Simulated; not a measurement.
# One crystal, many levels of theory: SiGeH2 (chair-type functionalised monolayer)

Wanted: a ladder of band gaps for SiGeH2 (chair-type functionalised monolayer), cheapest first.

Calculated with an electronic-structure code; density functionals, hybrids and G0W0, plane waves, PAW.

Most raw output is cut from this account.

In doubt: masses and optical values from hybrid runs of this build are listed as unsure (step 7), which bears on the screening that GW takes from such a start.

## Step 1: The starting structure

The cell holds 4 atoms: 1 Si, 1 Ge and 2 H. Cell: a = 3.973 Å, b = 3.973 Å, c = 30.700 Å, α = 90.0°, β = 90.0°, γ = 120.0°. Vacuum lies along c.

The structure was relaxed with PBE. The runs that relaxed it are not among those shown. The Coulomb interaction is cut off across the vacuum.

## Step 2: PBE on the 6×6×1 mesh

The cheap functional maps the bands first; the places of the edges decide which points the dearer methods must see.

This step: DFT, PBE, plane waves, PAW; PAW set soft_1.

input.yaml

```yaml
crystal:
  lattice:
    - [3.9728191049, 0.0, 0.0]
    - [-1.9864095525, 3.4405622695, 0.0]
    - [0.0, 0.0, 30.7]
  atoms:
    - { symbol: Si, position: [0.3333333333, 0.6666666667, 0.5125844937] }
    - { symbol: Ge, position: [0.6666666667, 0.3333333333, 0.4890252892] }
    - { symbol: H, position: [0.3333333333, 0.6666666667, 0.5614593608] }
    - { symbol: H, position: [0.6666666667, 0.3333333333, 0.4385406392] }
  periodic: [true, true, false]
kpoints:
  mp_grid: { grid: [6, 6, 1] }
  band_path:
    path:
      - [0, 0, 0]
      - [0.5, 0, 0]
      - [0.3333333333333, 0.3333333333333, 0]
      - [0, 0, 0]
    npoints: 10
hamiltonian:
  xc: pbe
  pseudopotentials: { kind: paw, paw: { folder: soft_1 } }
scf:
  occupations: { method: fermi_dirac, width: 0.02 }
  n_extra_bands: 5
output:
  eigenvalues: true
  write_density: true
  write_potential: true
  elf: true
  volumetric_format: npy
```

The run is started by

```bash
$ dft run input.yaml --threads 4 --pin off --max-ram 17510MiB --backend cpu --events-out ev --progress --plain --runs-dir out
```

It took 1.5 s on 4 threads of AMD EPYC 9R45, shared host; peak memory 0.61 GiB.

Numbers from this step:

| Quantity | Value |
| --- | --- |
| filled bands | 10 |
| gap | 1.795 eV |
| valence top at | Γ |
| conduction bottom at | Γ |
| least direct gap | 1.795 eV |
| cell height | 30.7 Å |
| thickness between outer atoms | 3.774 Å |
| ionisation potential (top face) | 5.035 eV |
| electron affinity (top face) | 3.240 eV |

The gap is direct, at Γ.

## Step 3: PBE+SOC on the 6×6×1 mesh

Spin-orbit coupling can split or shift the edges; a non-collinear run measures by how much.

This step: DFT, PBE with spin-orbit coupling, plane waves, PAW; PAW set soft_1.

input.yaml, the sections that differ from step 2:

```yaml
hamiltonian:
  xc: pbe
  pseudopotentials: { kind: paw_fr, paw: { folder: soft_1 } }
scf:
  occupations: { method: fixed }
  n_extra_bands: 10
magnetization:
  noncollinear: true
  spin_orbit: true
output:
  eigenvalues: true
# crystal, kpoints: as in step 2
```

Wall time 7.2 s (4 threads); peak memory 1.3 GiB.

This step gave:

```
filled bands                    : 20
gap                             : 1.740 eV
valence top at                  : Γ
conduction bottom at            : Γ
least direct gap                : 1.740 eV
cell height                     : 30.7 Å
thickness between outer atoms   : 3.774 Å
ionisation potential (top face) : 4.980 eV
electron affinity (top face)    : 3.240 eV
```

The gap stands −0.05 eV against PBE.

## Step 4: HSE06 on the 3×3×1 mesh

HSE06 mixes in a quarter of exact exchange at short range. Exchange couples all pairs of k points, which makes a full band path dear, so levels are read on the mesh and at chosen points.

This step: DFT, HSE06, plane waves, PAW; PAW set soft_1.

input.yaml, the sections that differ from step 3:

```yaml
kpoints:
  mp_grid: { grid: [3, 3, 1] }
  band_path:
    path: [[0.0, 0.0, 0.0], [0.5, 0.0, 0.0], [0.3333333333, 0.3333333333, 0.0]]
    npoints: 1
hamiltonian:
  xc: hse06
  pseudopotentials: { kind: paw, paw: { folder: soft_1 } }
scf:
  occupations: { method: fixed }
  n_extra_bands: 5
  convergence: { dr2_threshold: 1.0e-10 }
# crystal, output: as in step 3
# magnetization: removed
```

Elapsed: 7.1 s, on 4 threads; peak memory 1 GiB; 23 s of CPU time.

This step gave:

* gap: 2.679 eV
* valence top at: Γ
* conduction bottom at: Γ
* least direct gap: 2.679 eV
* ionisation potential (top face): 5.453 eV
* electron affinity (top face): 2.774 eV

The gap stands +0.88 eV against PBE.

## Step 5: PBE0 on the 3×3×1 mesh

PBE0 differs from HSE06 by long-range exchange, so the pair shows what that tail is worth.

This step: DFT, PBE0, plane waves, PAW; PAW set soft_1.

input.yaml: that of step 4 with these lines changed.

```diff
@@ -17,3 +17,3 @@
 hamiltonian:
-  xc: hse06
+  xc: pbe0
   pseudopotentials: { kind: paw, paw: { folder: soft_1 } }
@@ -22,3 +22,2 @@
   n_extra_bands: 5
-  convergence: { dr2_threshold: 1.0e-10 }
 output:
```

Elapsed: 7 s, on 4 threads; peak memory 1 GiB; 23 s of CPU time.

This step gave:

* gap: 3.403 eV
* valence top at: Γ
* conduction bottom at: Γ
* least direct gap: 3.403 eV
* ionisation potential (top face): 5.822 eV
* electron affinity (top face): 2.419 eV

The gap stands +1.61 eV against PBE.

## Step 6: G0W0@PBE, 6×6×1 mesh, 813 empty bands, screening to 90 eV, PAW set soft_1 files

G0W0 replaces the xc potential by the self-energy, built once from these orbitals. Only a window of levels is corrected, while the sums run over the empty bands that the input names. This step takes PAW set soft_1 files.

This step: G0W0 on PBE, plane waves, PAW; PAW set soft_1.

input.yaml: that of step 5 with these lines changed.

```diff
@@ -12,8 +12,5 @@
 kpoints:
-  mp_grid: { grid: [3, 3, 1] }
-  band_path:
-    path: [[0.0, 0.0, 0.0], [0.5, 0.0, 0.0], [0.3333333333, 0.3333333333, 0.0]]
-    npoints: 1
+  mp_grid: { grid: [6, 6, 1] }
 hamiltonian:
-  xc: pbe0
+  xc: pbe
   pseudopotentials: { kind: paw, paw: { folder: soft_1 } }
@@ -21,4 +18,8 @@
   occupations: { method: fixed }
-  n_extra_bands: 5
-output:
-  eigenvalues: true
+  convergence: { dr2_threshold: 1.0e-10 }
+gw:
+  n_empty_bands: 813
+  ecut_chi: 90.0
+  qp_bands: [v2, c2]
+  qp_kpoints: band_edges
+  screening: { model: contour_deformation }
```

Wall time 3.6 min (4 threads); peak memory 11 GiB; 14 min of CPU time.

Numbers from this step:

* bands summed: 823
* plane waves in the screening matrix: 785
* G0W0 gap on the mesh: 3.147 eV
* k of the valence top: 0, 0, 0
* k of the conduction bottom: 0, 0, 0
* starting gap on the mesh: 1.795 eV
* least direct G0W0 gap on the computed points: 3.147 eV

The gap on the mesh goes from 1.79 eV to 3.15 eV, a correction of +1.35 eV. Between the two edge states, bare exchange in place of the xc potential would open the gap by 5.40 eV, and correlation takes back 4.05 eV.

## Step 7: G0W0@HSE06, 6×6×1 mesh, 378 empty bands, screening to 54 eV, PAW set soft_1 files

One-shot GW remembers its start. Another functional's orbitals and levels show by how much. Bands and cutoff are not those of the step before, so part of the change comes from them.

This step: G0W0 on HSE06, plane waves, PAW; PAW set soft_1.

input.yaml: that of step 6 with these lines changed.

```diff
@@ -14,3 +14,3 @@
 hamiltonian:
-  xc: pbe
+  xc: hse06
   pseudopotentials: { kind: paw, paw: { folder: soft_1 } }
@@ -18,6 +18,5 @@
   occupations: { method: fixed }
-  convergence: { dr2_threshold: 1.0e-10 }
 gw:
-  n_empty_bands: 813
-  ecut_chi: 90.0
+  n_empty_bands: 378
+  ecut_chi: 54.0
   qp_bands: [v2, c2]
```

Elapsed: 2.6 min, on 4 threads; peak memory 2.8 GiB.

Numbers from this step:

- bands summed: 388
- plane waves in the screening matrix: 403
- G0W0 gap on the mesh: 3.658 eV
- k of the valence top: 0, 0, 0
- k of the conduction bottom: 0, 0, 0
- starting gap on the mesh: 2.561 eV
- least direct G0W0 gap on the computed points: 3.658 eV

Against the run with 6×6×1 mesh, 813 empty bands, screening to 90 eV, PAW set soft_1 files on PBE, the gap moves by +0.51 eV, while the start moved by +0.77 eV.

## Step 8: The ladder

Times are wall times on 4 threads of AMD EPYC 9R45, shared host, good to a factor of about two. G0W0 rows are gaps on the mesh, lowered by the amount that the mesh misses the start's edges, a rough step that assumes the same correction there, and left as they are where G0W0 moved an edge; those marked * are gaps on the mesh alone. Each GW time includes its own self-consistent start, and the row with a band path holds that path's cost.

```tsv
level	mesh	empty bands, cutoff	gap (eV)	least direct gap (eV)	time
PBE	6×6×1	-	1.79	1.79	1.5 s
PBE+SOC	6×6×1	-	1.74	1.74	7.2 s
HSE06	3×3×1	-	2.68	2.68	7.1 s
PBE0	3×3×1	-	3.40	3.40	7 s
G0W0@PBE	6×6×1	813, 90 eV	3.15	-	3.6 min
G0W0@HSE06*	6×6×1	378, 54 eV	3.66	-	2.6 min
```

## Step 9: Results

```json
{
  "PBE": "1.79 eV",
  "PBE+SOC": "1.74 eV",
  "HSE06": "2.68 eV",
  "PBE0": "3.40 eV",
  "G0W0@PBE": "3.15 eV (823 bands)",
  "G0W0@HSE06": "3.66 eV (388 bands, on the mesh alone)",
  "how G0W0 is read": "gap on the mesh, lowered by the amount that the mesh misses the start's edges, a rough step that assumes the same correction there",
  "known limits": "not at the basis limit; coarse mesh for a sheet; no spin-orbit coupling"
}
```

No functional comes within 0.25 eV of G0W0@PBE. Of the functionals, PBE0 lies nearest G0W0@PBE (+0.26 eV), at 0.032 times its time. The G0W0 values span 0.51 eV over their starting points, which themselves span 0.77 eV; the highest and lowest are at different counts of bands, so the spread is not like for like. PBE0 lies 0.72 eV above HSE06, from the long-range exchange that HSE06 screens away. Spin-orbit coupling changes the PBE gap by −0.05 eV; only rows marked SOC hold it. The G0W0 rows differ in bands and cutoff, so their differences hold a basis part of either sign. Bands and cutoff are finite, so the gap is not at the basis limit. The miss can reach some tenths of an eV and take either sign; the mesh is an error of its own. The mesh in the plane is coarse for a sheet; gap and any exciton binding can still move on denser ones.

[Paths, hosts, dates, memory and timing lines, banners, echoed tables and standing remarks are left out of the program output.]

[Logs are printed without paths, hosts, clocks, repeated set-up lines and the standing remarks that a program may print on its own settings, such as how far it seeks lower states.]

[Runs of the session that timed out or met a known fault of the program may be left out.]

[Cells called generated may have been cut or substituted from an entry of the Crystallography Open Database or the Materials Project.]

[Hosts, paths, dates, database ids (printed as entryN), source tags and the programs' standing remarks are cut or masked in the printed files.]
